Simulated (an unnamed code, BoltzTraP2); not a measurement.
# MgTlBr3 (invented, perovskite type): deformation potentials from strained cells

Wanted: volume and shear deformation potentials of MgTlBr3 (invented, perovskite type), with elastic constants from the same runs. The cell was relaxed beforehand at this level; its volume lies 6.9 % under that of the starting entry.

Main program and level: unnamed code; DFT PBEsol, scalar-relativistic, plane waves, PAW.

## 1. Starting point

Symmetry: Pm-3m, No. 221, cubic system. Conventional cell: a = 5.234 Å, b = 5.234 Å, c = 5.234 Å, α = 90.00°, β = 90.00°, γ = 90.00°. Nearest to Tl lie 12 Br at 3.70 Å. Nearest to Mg lie 6 Br at 2.62 Å. Nearest to Br lie 2 Mg at 2.62 Å. Farther neighbours and most contacts between anions are not listed.

As a file:

```cif
data_structure
_symmetry_space_group_name_H-M 'Pm-3m'
_symmetry_Int_Tables_number 221
_cell_length_a 5.2344
_cell_length_b 5.2344
_cell_length_c 5.2344
_cell_angle_alpha 90.000
_cell_angle_beta 90.000
_cell_angle_gamma 90.000
_cell_volume 143.42
loop_
_atom_site_label
_atom_site_type_symbol
_atom_site_symmetry_multiplicity
_atom_site_Wyckoff_symbol
_atom_site_fract_x
_atom_site_fract_y
_atom_site_fract_z
_atom_site_occupancy
Tl1 Tl 1 a 0.00000 0.00000 0.00000 1
Mg1 Mg 1 b 0.50000 0.50000 0.50000 1
Br1 Br 3 c 0.50000 0.50000 0.00000 1
```

## 2. Tight relaxation

The runs that follow take small differences, which need a base closer to rest than an ordinary relaxation gives.

input.yaml

```yaml
crystal:
  lattice:
    - [5.2344102819, 0.0, 0.0]
    - [0.0, 5.2344102819, 0.0]
    - [0.0, 0.0, 5.2344102819]
  atoms:
    - { symbol: Tl, position: [0.0, 0.0, 0.0] }
    - { symbol: Mg, position: [0.5, 0.5, 0.5] }
    - { symbol: Br, position: [0.5, 0.5, 0.0] }
    - { symbol: Br, position: [0.5, 0.0, 0.5] }
    - { symbol: Br, position: [0.0, 0.5, 0.5] }
kpoints:
  mp_grid: { grid: [4, 4, 4] }
hamiltonian:
  xc: pbesol
scf:
  occupations: { method: fixed }
output:
  forces: true
  stress: true
  eigenvalues: true
relax:
  adjacent_minimum: "off"
  f_tol: 0.001
  max_steps: 60
  cell: { stress_tol: 0.01 }
```

Launch:

```
dft run input.yaml --threads 4 --pin off --max-ram 9216MiB --backend cpu --events-out ev --progress --plain --runs-dir out
```

Numbers of over 12 decimals in the logs are rounded to 6 here.

Output:

```text
Engine: dft, x86_64-unknown-linux-gnu
Pseudopotentials: kind: paw
Pseudopotential: Tl, paw, valence charge 13, recommended cutoff 420 eV (normal), Tl.paw
Pseudopotential: Mg, paw, valence charge 10, recommended cutoff 420 eV (normal), Mg.paw
Pseudopotential: Br, paw, valence charge 7, recommended cutoff 420 eV (normal), Br.paw
Functional definition: PBEsol
  exchange = pbesol_x
[...]
cell:  # Å, volume = 143.4179 Å³
    - [5.2344102819, 0.0, 0.0]
    - [0.0, 5.2344102819, 0.0]
    - [0.0, 0.0, 5.2344102819]
  atoms:
    - { symbol: Tl, position: [0.0, 0.0, 0.0] }
    - { symbol: Mg, position: [0.5, 0.5, 0.5] }
    - { symbol: Br, position: [0.5, 0.5, 0.0] }
    - { symbol: Br, position: [0.5, 0.0, 0.5] }
    - { symbol: Br, position: [0.0, 0.5, 0.5] }
[key lines of the parts left out:]
SCF converged after 7 iterations
Free energy (F): -21422.924347 eV
Fermi energy:    3.728103 eV
P = ⅓ Tr σ = -0.0034 GPa (-0.034 kbar)
```

The job ended after 1.6 s (4 threads of AMD EPYC 7R13 (Zen 3), shared host; peak memory 0.48 GiB).

Little changed from the start: no atom moved by 0.005 Å and no cell edge by 0.1 %.

A gap read on the k-mesh alone can miss the band edges.

Numbers from this step:

- free energy: -21422.9243 eV
- pressure: -0.003356 GPa
- energy per atom: -4284.5849 eV
- volume per atom: 28.68 Å³
- VBM k: 0, -0.5, -0.5
- CBM k: 0, 0, 0
- gap on the ground-state mesh: 2.854 eV
- direct gap on the ground-state mesh: 3.516 eV

## 3. Curvature at the band edges

Central differences along 13 directions give the curvature at each extremum. Two step lengths are used, which the caption names.

input.yaml, the sections that differ from step 2:

```yaml
scf:
  occupations: { method: gaussian, width: 0.01 }
  n_extra_bands: 11
output:
  eigenvalues: true
  eigenstates:
    kpoints:
      - [0.0, 0.0, 0.0]
      - [0.006664658, 0.0, 0.0]
      - [0.0, 0.006664658, 0.0]
      - [0.0, 0.0, 0.006664658]
      - [0.004712625, 0.004712625, 0.0]
      - [0.004712625, -0.004712625, 0.0]
      - [0.004712625, 0.0, 0.004712625]
      - [0.004712625, 0.0, -0.004712625]
      [... 151 more points cut here ...]
checkpoint:
  read: start.run
  write: ck
  compress: false
  write_wavefunctions: false
  write_every: 100000
# crystal, kpoints, hamiltonian: as in step 2
# relax: removed
```

Output:

```text
Warning: checkpoint.read: basis.xc_grid differs: saved 2, current 1 (points along each axis for each point of the dense box; where the key is left out runs that use forces, runs that use the stress, dielectric runs by a finite field, finite-displacement phonons, runs of phonons.displacement_patterns under a GGA or a meta-GGA, phonons by method: dfpt, dielectric runs by the response, runs on support functions, runs on [...]
[...]
--- Band table (eV; the first three rows and the last of 10) ---
  k-point 0: bands = [... 18 lower, 2.8466, 3.0656, 3.0656, 3.0656, 6.5815, 9.4420, 9.4420, 9.4420, ... 7 higher]
  k-point 1: bands = [... 18 lower, 2.7405, 2.9100, 3.0370, 3.0370, 7.5775, 7.9280, 8.9080, 8.9080, ... 7 higher]
  k-point 2: bands = [... 18 lower, 2.6412, 3.0749, 3.0851, 3.0851, 6.9258, 8.5575, 8.5575, 8.9120, ... 7 higher]
  k-point 9: bands = [... 18 lower, 2.5866, 3.7246, 3.7246, 3.7246, 9.3497, 9.3497, 9.3497, 9.5490, ... 7 higher]
[key lines of the parts left out:]
SCF converged after 3 iterations
Free energy (F): -21422.924202 eV
Fermi energy:    5.154813 eV
```

The job ended after 5 s (4 threads; peak memory 0.67 GiB; 19 s of CPU time).

This step gave:

```yaml
free_energy: -21422.9242 eV
energy_per_atom: -4284.5848 eV
gap: 2.853 eV
gap_on_the_ground_state_mesh: 2.853 eV
least_direct_gap_at_the_extrema: 3.516 eV
```

Principal masses from central differences at 0.008 and 0.03 1/Å; none where several bands meet, where no mass tensor could be fitted or where the gap at the point is too small for a parabola. Band extrema:

| band | point | k1 | k2 | k3 | valleys in the zone | degeneracy | E - E_VBM (eV) | direct gap there (eV) | m1 (m_e) | m2 (m_e) | m3 (m_e) | DOS mass of one valley (m_e) | conductivity mass (m_e) | non-parabolicity (1/eV) |
| --- | --- | --- | --- | --- | --- | --- | --- | --- | --- | --- | --- | --- | --- | --- |
| conduction | Γ | 0 | 0 | 0 | 1 | 1 | 2.853 | 3.516 | 0.281 | 0.281 | 0.281 | 0.281 | 0.281 | - |
| conduction | X | 0 | 0 | -0.5 | 3 | 1 | 3.198 | 3.841 | 0.294 | 0.411 | 0.411 | 0.368 | 0.363 | - |
| valence | M | 0 | -0.5 | -0.5 | 3 | 1 | 0 | 3.924 | - | - | - | - | - | - |

The refined gap is 2.853 eV, within a few meV of the value on the ground-state mesh. Spin–orbit coupling is left out, and with these heavy atoms it can move the edges and change the masses.

## 4. Strained cell: uniform, +0.5 %

Uniform scaling of the cell gives the volume potentials and the stiffness against it.

The cell differs from the one that the last finished run ended in (a 5.234 → 5.261 Å, b 5.234 → 5.261 Å, c 5.234 → 5.261 Å).

input.yaml

```yaml
crystal:
  lattice:
    - [5.2605823333, 0.0, 0.0]
    - [0.0, 5.2605823333, 0.0]
    - [0.0, 0.0, 5.2605823333]
  atoms:
    - { symbol: Tl, position: [0.0, 0.0, 0.0] }
    - { symbol: Mg, position: [0.5, 0.5, 0.5] }
    - { symbol: Br, position: [0.5, 0.5, 0.0] }
    - { symbol: Br, position: [0.5, 0.0, 0.5] }
    - { symbol: Br, position: [0.0, 0.5, 0.5] }
kpoints:
  mp_grid: { grid: [4, 4, 4] }
hamiltonian:
  xc: pbesol
scf:
  occupations: { method: gaussian, width: 0.01 }
  n_extra_bands: 7
output:
  forces: true
  stress: true
  eigenvalues: true
  eigenstates:
    kpoints:
      - [0.0, 0.0, 0.0]
      - [0.0, 0.0, 0.5]
      - [0.0, 0.5, 0.0]
      - [0.5, 0.0, 0.0]
      - [0.0, 0.5, 0.5]
      - [0.5, 0.0, 0.5]
      - [0.5, 0.5, 0.0]
  write_potential: true
  volumetric_format: npy
```

Output:

```text
[...]
Crystal: 5 atoms, lattice volume = 145.580 Å³
Basis set: ecut = 420 eV, 2897 PW (Γ), exchange–correlation on 72×72×72 points (8 copies of the dense FFT grid, shifted against one another)
Bands: 29, of which v1, the nominal top of the filled ones, is band 22 counted from 1 (21 counted from 0)
Symmetry: 48 space group operations
[...]
k-points: 10 of 64
[...]
k-point 0: bands = [... 18 lower, 2.7160, 2.9243, 2.9243, 2.9243, 6.3743, 9.2386, 9.2386, 9.2386, ... 3 higher]
  k-point 1: bands = [... 18 lower, 2.6132, 2.7642, 2.8976, 2.8976, 7.3595, 7.7614, 8.7237, 8.7237, ... 3 higher]
  k-point 2: bands = [... 18 lower, 2.5167, 2.9108, 2.9441, 2.9441, 6.7810, 8.3817, 8.3817, 8.6789, ... 3 higher]
  k-point 9: bands = [... 18 lower, 2.4477, 3.5710, 3.5710, 3.5710, 9.1441, 9.1441, 9.1441, 9.3684, ... 3 higher]
[key lines of the parts left out:]
SCF converged after 6 iterations
Free energy (F): -21422.921284 eV
Fermi energy:    4.974188 eV
P = ⅓ Tr σ = -0.4455 GPa (-4.455 kbar)
```

Wall time 1.6 s (4 threads); peak memory 0.46 GiB; 4.8 s of CPU time.

From the run's Fermi level; bands 1 to 22 are filled. Levels at the listed points:

| k1 | k2 | k3 | band 20 (eV) | band 21 (eV) | band 22 (eV) | band 23 (eV) | band 24 (eV) | band 25 (eV) |
| --- | --- | --- | --- | --- | --- | --- | --- | --- |
| 0 | 0 | 0 | -2.05 | -2.05 | -2.05 | 1.4 | 4.264 | 4.264 |
| 0 | 0 | 0.5 | -2.063 | -2.03 | -2.03 | 1.807 | 3.408 | 3.408 |
| 0 | 0.5 | 0 | -2.063 | -2.03 | -2.03 | 1.807 | 3.408 | 3.408 |
| 0.5 | 0 | 0 | -2.063 | -2.03 | -2.03 | 1.807 | 3.408 | 3.408 |
| 0 | 0.5 | 0.5 | -2.682 | -2.542 | -1.4 | 2.532 | 3.192 | 3.192 |
| 0.5 | 0 | 0.5 | -2.682 | -2.542 | -1.4 | 2.532 | 3.192 | 3.192 |
| 0.5 | 0.5 | 0 | -2.682 | -2.542 | -1.4 | 2.532 | 3.192 | 3.192 |

The pressure is -0.45 GPa.

The run ends at a pressure of -0.45 GPa.

## 5. Strained cell: uniform, -0.5 %

The same strain reversed: the difference of the two runs gives the linear term.

The cell differs from the one that the last finished run ended in (a 5.261 → 5.208 Å, b 5.261 → 5.208 Å, c 5.261 → 5.208 Å).

Edit input.yaml of step 4 so:

```diff
@@ -2,5 +2,5 @@
   lattice:
-    - [5.2605823333, 0.0, 0.0]
-    - [0.0, 5.2605823333, 0.0]
-    - [0.0, 0.0, 5.2605823333]
+    - [5.2082382305, 0.0, 0.0]
+    - [0.0, 5.2082382305, 0.0]
+    - [0.0, 0.0, 5.2082382305]
   atoms:
```

Output:

```text
[...]
Crystal: 5 atoms, lattice volume = 141.277 Å³
Basis set: ecut = 420 eV, 2777 PW (Γ), exchange–correlation on 72×72×72 points (8 copies of the dense FFT grid, shifted against one another)
Bands: 29, of which v1, the nominal top of the filled ones, is band 22 counted from 1 (21 counted from 0)
Symmetry: 48 space group operations
[...]
k-points: 10 of 64
[...]
k-point 0: bands = [... 18 lower, 2.9801, 3.2103, 3.2103, 3.2103, 6.7941, 9.6496, 9.6496, 9.6496, ... 3 higher]
  k-point 1: bands = [... 18 lower, 2.8707, 3.0595, 3.1798, 3.1798, 7.8009, 8.0979, 9.0957, 9.0957, ... 3 higher]
  k-point 2: bands = [... 18 lower, 2.7684, 3.2295, 3.2295, 3.2435, 7.0732, 8.7366, 8.7366, 9.1507, ... 3 higher]
  k-point 9: bands = [... 18 lower, 2.7290, 3.8817, 3.8817, 3.8817, 9.5595, 9.5595, 9.5595, 9.7337, ... 3 higher]
[key lines of the parts left out:]
SCF converged after 6 iterations
Free energy (F): -21422.921279 eV
Fermi energy:    5.339957 eV
P = ⅓ Tr σ = 0.4731 GPa (4.731 kbar)
```

It took 1.2 s on 4 threads; peak memory 0.47 GiB; 3.9 s of CPU time.

From the run's Fermi level; bands 1 to 22 are filled. Levels at the listed points:

| k1 | k2 | k3 | band 20 (eV) | band 21 (eV) | band 22 (eV) | band 23 (eV) | band 24 (eV) | band 25 (eV) |
| --- | --- | --- | --- | --- | --- | --- | --- | --- |
| 0 | 0 | 0 | -2.13 | -2.13 | -2.13 | 1.454 | 4.31 | 4.31 |
| 0 | 0 | 0.5 | -2.11 | -2.11 | -2.096 | 1.733 | 3.397 | 3.397 |
| 0 | 0.5 | 0 | -2.11 | -2.11 | -2.096 | 1.733 | 3.397 | 3.397 |
| 0.5 | 0 | 0 | -2.11 | -2.11 | -2.096 | 1.733 | 3.397 | 3.397 |
| 0 | 0.5 | 0.5 | -2.734 | -2.628 | -1.454 | 2.462 | 3.198 | 3.198 |
| 0.5 | 0 | 0.5 | -2.734 | -2.628 | -1.454 | 2.462 | 3.198 | 3.198 |
| 0.5 | 0.5 | 0 | -2.734 | -2.628 | -1.454 | 2.462 | 3.198 | 3.198 |

The pressure is 0.47 GPa.

The run ends at a pressure of 0.47 GPa.

## 6. Strained cell: along z, +0.5 %

A stretch along z lowers the symmetry: it can split degenerate edges and shift valleys on the z axis against those on x and y.

The cell differs from the one that the last finished run ended in (a 5.208 → 5.234 Å, b 5.208 → 5.234 Å, c 5.208 → 5.261 Å).

Edit input.yaml of step 5 so:

```diff
@@ -2,5 +2,5 @@
   lattice:
-    - [5.2082382305, 0.0, 0.0]
-    - [0.0, 5.2082382305, 0.0]
-    - [0.0, 0.0, 5.2082382305]
+    - [5.2344102819, 0.0, 0.0]
+    - [0.0, 5.2344102819, 0.0]
+    - [0.0, 0.0, 5.2605823333]
   atoms:
```

Output:

```text
[...]
Crystal: 5 atoms, lattice volume = 144.135 Å³
Basis set: ecut = 420 eV, 2817 PW (Γ), exchange–correlation on 72×72×72 points (8 copies of the dense FFT grid, shifted against one another)
Bands: 29, of which v1, the nominal top of the filled ones, is band 22 counted from 1 (21 counted from 0)
Symmetry: 16 space group operations
[...]
k-points: 18 of 64
[...]
k-point 0: bands = [... 18 lower, 2.8039, 3.0158, 3.0158, 3.0239, 6.5126, 9.3632, 9.3793, 9.3793, ... 3 higher]
  k-point 1: bands = [... 18 lower, 2.6981, 2.8589, 2.9952, 2.9952, 7.4992, 7.8722, 8.8574, 8.8574, ... 3 higher]
  k-point 2: bands = [... 18 lower, 2.6023, 3.0066, 3.0420, 3.0420, 6.8854, 8.5142, 8.5142, 8.8148, ... 3 higher]
  k-point 17: bands = [... 18 lower, 2.5404, 3.6680, 3.6680, 3.6830, 9.2771, 9.2826, 9.2826, 9.4553, ... 3 higher]
[key lines of the parts left out:]
SCF converged after 6 iterations
Free energy (F): -21422.923712 eV
Fermi energy:    5.099505 eV
P = ⅓ Tr σ = -0.1530 GPa (-1.530 kbar)
```

The job ended after 1.9 s (4 threads; peak memory 0.5 GiB; 6.1 s of CPU time).

From the run's Fermi level; bands 1 to 22 are filled. Levels at the listed points:

| k1 | k2 | k3 | band 20 (eV) | band 21 (eV) | band 22 (eV) | band 23 (eV) | band 24 (eV) | band 25 (eV) |
| --- | --- | --- | --- | --- | --- | --- | --- | --- |
| 0 | 0 | 0 | -2.084 | -2.084 | -2.076 | 1.413 | 4.264 | 4.28 |
| 0 | 0 | 0.5 | -2.093 | -2.058 | -2.058 | 1.786 | 3.415 | 3.415 |
| 0 | 0.5 | 0 | -2.073 | -2.068 | -2.06 | 1.774 | 3.388 | 3.395 |
| 0.5 | 0 | 0 | -2.073 | -2.068 | -2.06 | 1.774 | 3.388 | 3.395 |
| 0 | 0.5 | 0.5 | -2.694 | -2.576 | -1.428 | 2.511 | 3.174 | 3.19 |
| 0.5 | 0 | 0.5 | -2.694 | -2.576 | -1.428 | 2.511 | 3.174 | 3.19 |
| 0.5 | 0.5 | 0 | -2.726 | -2.575 | -1.413 | 2.49 | 3.204 | 3.204 |

At this level the gap is 2.83 eV on the k-mesh of the self-consistent run, which can miss the band edges.

## 7. Strained cell: along z, -0.5 %

The same strain reversed: the difference of the two runs gives the linear term.

The cell differs from the one that the last finished run ended in (c 5.261 → 5.208 Å).

Edit input.yaml of step 6 so:

```diff
@@ -4,3 +4,3 @@
     - [0.0, 5.2344102819, 0.0]
-    - [0.0, 0.0, 5.2605823333]
+    - [0.0, 0.0, 5.2082382305]
   atoms:
```

Output:

```text
[...]
Crystal: 5 atoms, lattice volume = 142.701 Å³
Basis set: ecut = 420 eV, 2801 PW (Γ), exchange–correlation on 72×72×72 points (8 copies of the dense FFT grid, shifted against one another)
Bands: 29, of which v1, the nominal top of the filled ones, is band 22 counted from 1 (21 counted from 0)
Symmetry: 16 space group operations
[...]
k-points: 18 of 64
[...]
k-point 0: bands = [... 18 lower, 2.8937, 3.1080, 3.1167, 3.1167, 6.6525, 9.5055, 9.5055, 9.5217, ... 3 higher]
  k-point 1: bands = [... 18 lower, 2.7835, 2.9619, 3.0794, 3.0794, 7.6576, 7.9843, 8.9592, 8.9592, ... 3 higher]
  k-point 2: bands = [... 18 lower, 2.6804, 3.1287, 3.1287, 3.1438, 6.9662, 8.6012, 8.6012, 9.0112, ... 3 higher]
  k-point 17: bands = [... 18 lower, 2.6341, 3.7666, 3.7815, 3.7815, 9.4176, 9.4176, 9.4226, 9.5934, ... 3 higher]
[key lines of the parts left out:]
SCF converged after 6 iterations
Free energy (F): -21422.923723 eV
Fermi energy:    5.218970 eV
P = ⅓ Tr σ = 0.1531 GPa (1.531 kbar)
```

The job ended after 1.6 s (4 threads; peak memory 0.51 GiB).

From the run's Fermi level; bands 1 to 22 are filled. Levels at the listed points:

| k1 | k2 | k3 | band 20 (eV) | band 21 (eV) | band 22 (eV) | band 23 (eV) | band 24 (eV) | band 25 (eV) |
| --- | --- | --- | --- | --- | --- | --- | --- | --- |
| 0 | 0 | 0 | -2.111 | -2.102 | -2.102 | 1.433 | 4.287 | 4.287 |
| 0 | 0 | 0.5 | -2.09 | -2.09 | -2.075 | 1.747 | 3.382 | 3.382 |
| 0 | 0.5 | 0 | -2.095 | -2.088 | -2.08 | 1.76 | 3.403 | 3.409 |
| 0.5 | 0 | 0 | -2.095 | -2.088 | -2.08 | 1.76 | 3.403 | 3.409 |
| 0 | 0.5 | 0.5 | -2.73 | -2.602 | -1.434 | 2.476 | 3.193 | 3.21 |
| 0.5 | 0 | 0.5 | -2.73 | -2.602 | -1.434 | 2.476 | 3.193 | 3.21 |
| 0.5 | 0.5 | 0 | -2.697 | -2.602 | -1.449 | 2.497 | 3.179 | 3.179 |

The run ends at a pressure of 0.15 GPa.

## 8. Strained cell: shear along [111], +0.5 %

A shear along [111] gives the trigonal potential and C44.

The cell differs from the one that the last finished run ended in (c 5.208 → 5.235 Å, α 90.0 → 89.4°, β 90.0 → 89.4°, γ 90.0 → 89.4°).

Edit input.yaml of step 7 so:

```diff
@@ -2,5 +2,5 @@
   lattice:
-    - [5.2344102819, 0.0, 0.0]
-    - [0.0, 5.2344102819, 0.0]
-    - [0.0, 0.0, 5.2082382305]
+    - [5.2344102819, 0.0261720514, 0.0261720514]
+    - [0.0261720514, 5.2344102819, 0.0261720514]
+    - [0.0261720514, 0.0261720514, 5.2344102819]
   atoms:
```

Output:

```text
[...]
Crystal: 5 atoms, lattice volume = 143.407 Å³
Basis set: ecut = 420 eV, 2813 PW (Γ), exchange–correlation on 72×72×72 points (8 copies of the dense FFT grid, shifted against one another)
Bands: 29, of which v1, the nominal top of the filled ones, is band 22 counted from 1 (21 counted from 0)
Symmetry: 12 space group operations
[...]
k-points: 13 of 64
[...]
k-point 0: bands = [... 18 lower, 2.8848, 3.0285, 3.0944, 3.0944, 6.5817, 9.3848, 9.4735, 9.4735, ... 3 higher]
  k-point 1: bands = [... 18 lower, 2.7469, 2.9126, 2.9961, 3.0818, 7.5772, 7.9287, 8.8763, 8.9429, ... 3 higher]
  k-point 2: bands = [... 18 lower, 2.6421, 3.0371, 3.0818, 3.1302, 6.9266, 8.5189, 8.5978, 8.9118, ... 3 higher]
  k-point 12: bands = [... 18 lower, 2.5867, 3.7190, 3.7307, 3.7307, 9.2976, 9.3785, 9.3785, 9.5220, ... 3 higher]
[key lines of the parts left out:]
SCF converged after 6 iterations
Free energy (F): -21422.922443 eV
Fermi energy:    5.156202 eV
P = ⅓ Tr σ = 0.0024 GPa (0.024 kbar)
```

The job ended after 1.6 s (4 threads; peak memory 0.46 GiB; 5 s of CPU time).

From the run's Fermi level; bands 1 to 22 are filled. Levels at the listed points:

| k1 | k2 | k3 | band 20 (eV) | band 21 (eV) | band 22 (eV) | band 23 (eV) | band 24 (eV) | band 25 (eV) |
| --- | --- | --- | --- | --- | --- | --- | --- | --- |
| 0 | 0 | 0 | -2.128 | -2.062 | -2.062 | 1.425 | 4.229 | 4.317 |
| 0 | 0 | 0.5 | -2.119 | -2.074 | -2.026 | 1.77 | 3.363 | 3.442 |
| 0 | 0.5 | 0 | -2.119 | -2.074 | -2.026 | 1.77 | 3.363 | 3.442 |
| 0.5 | 0 | 0 | -2.119 | -2.074 | -2.026 | 1.77 | 3.363 | 3.442 |
| 0 | 0.5 | 0.5 | -2.691 | -2.586 | -1.426 | 2.497 | 3.161 | 3.23 |
| 0.5 | 0 | 0.5 | -2.691 | -2.586 | -1.426 | 2.497 | 3.161 | 3.23 |
| 0.5 | 0.5 | 0 | -2.691 | -2.586 | -1.426 | 2.497 | 3.161 | 3.23 |

The run ends at a pressure of 0.00 GPa.

[end of part 1 of 2]

[Launcher and loader lines and one remark on files are left out of these logs.]

[Logs are printed without paths, hosts, clocks, repeated set-up lines and the standing remarks that a program may print on its own settings, such as how far it seeks lower states.]

[Hosts, paths, dates, database ids (printed as entryN), source tags and the programs' standing remarks are cut or masked in the printed files.]
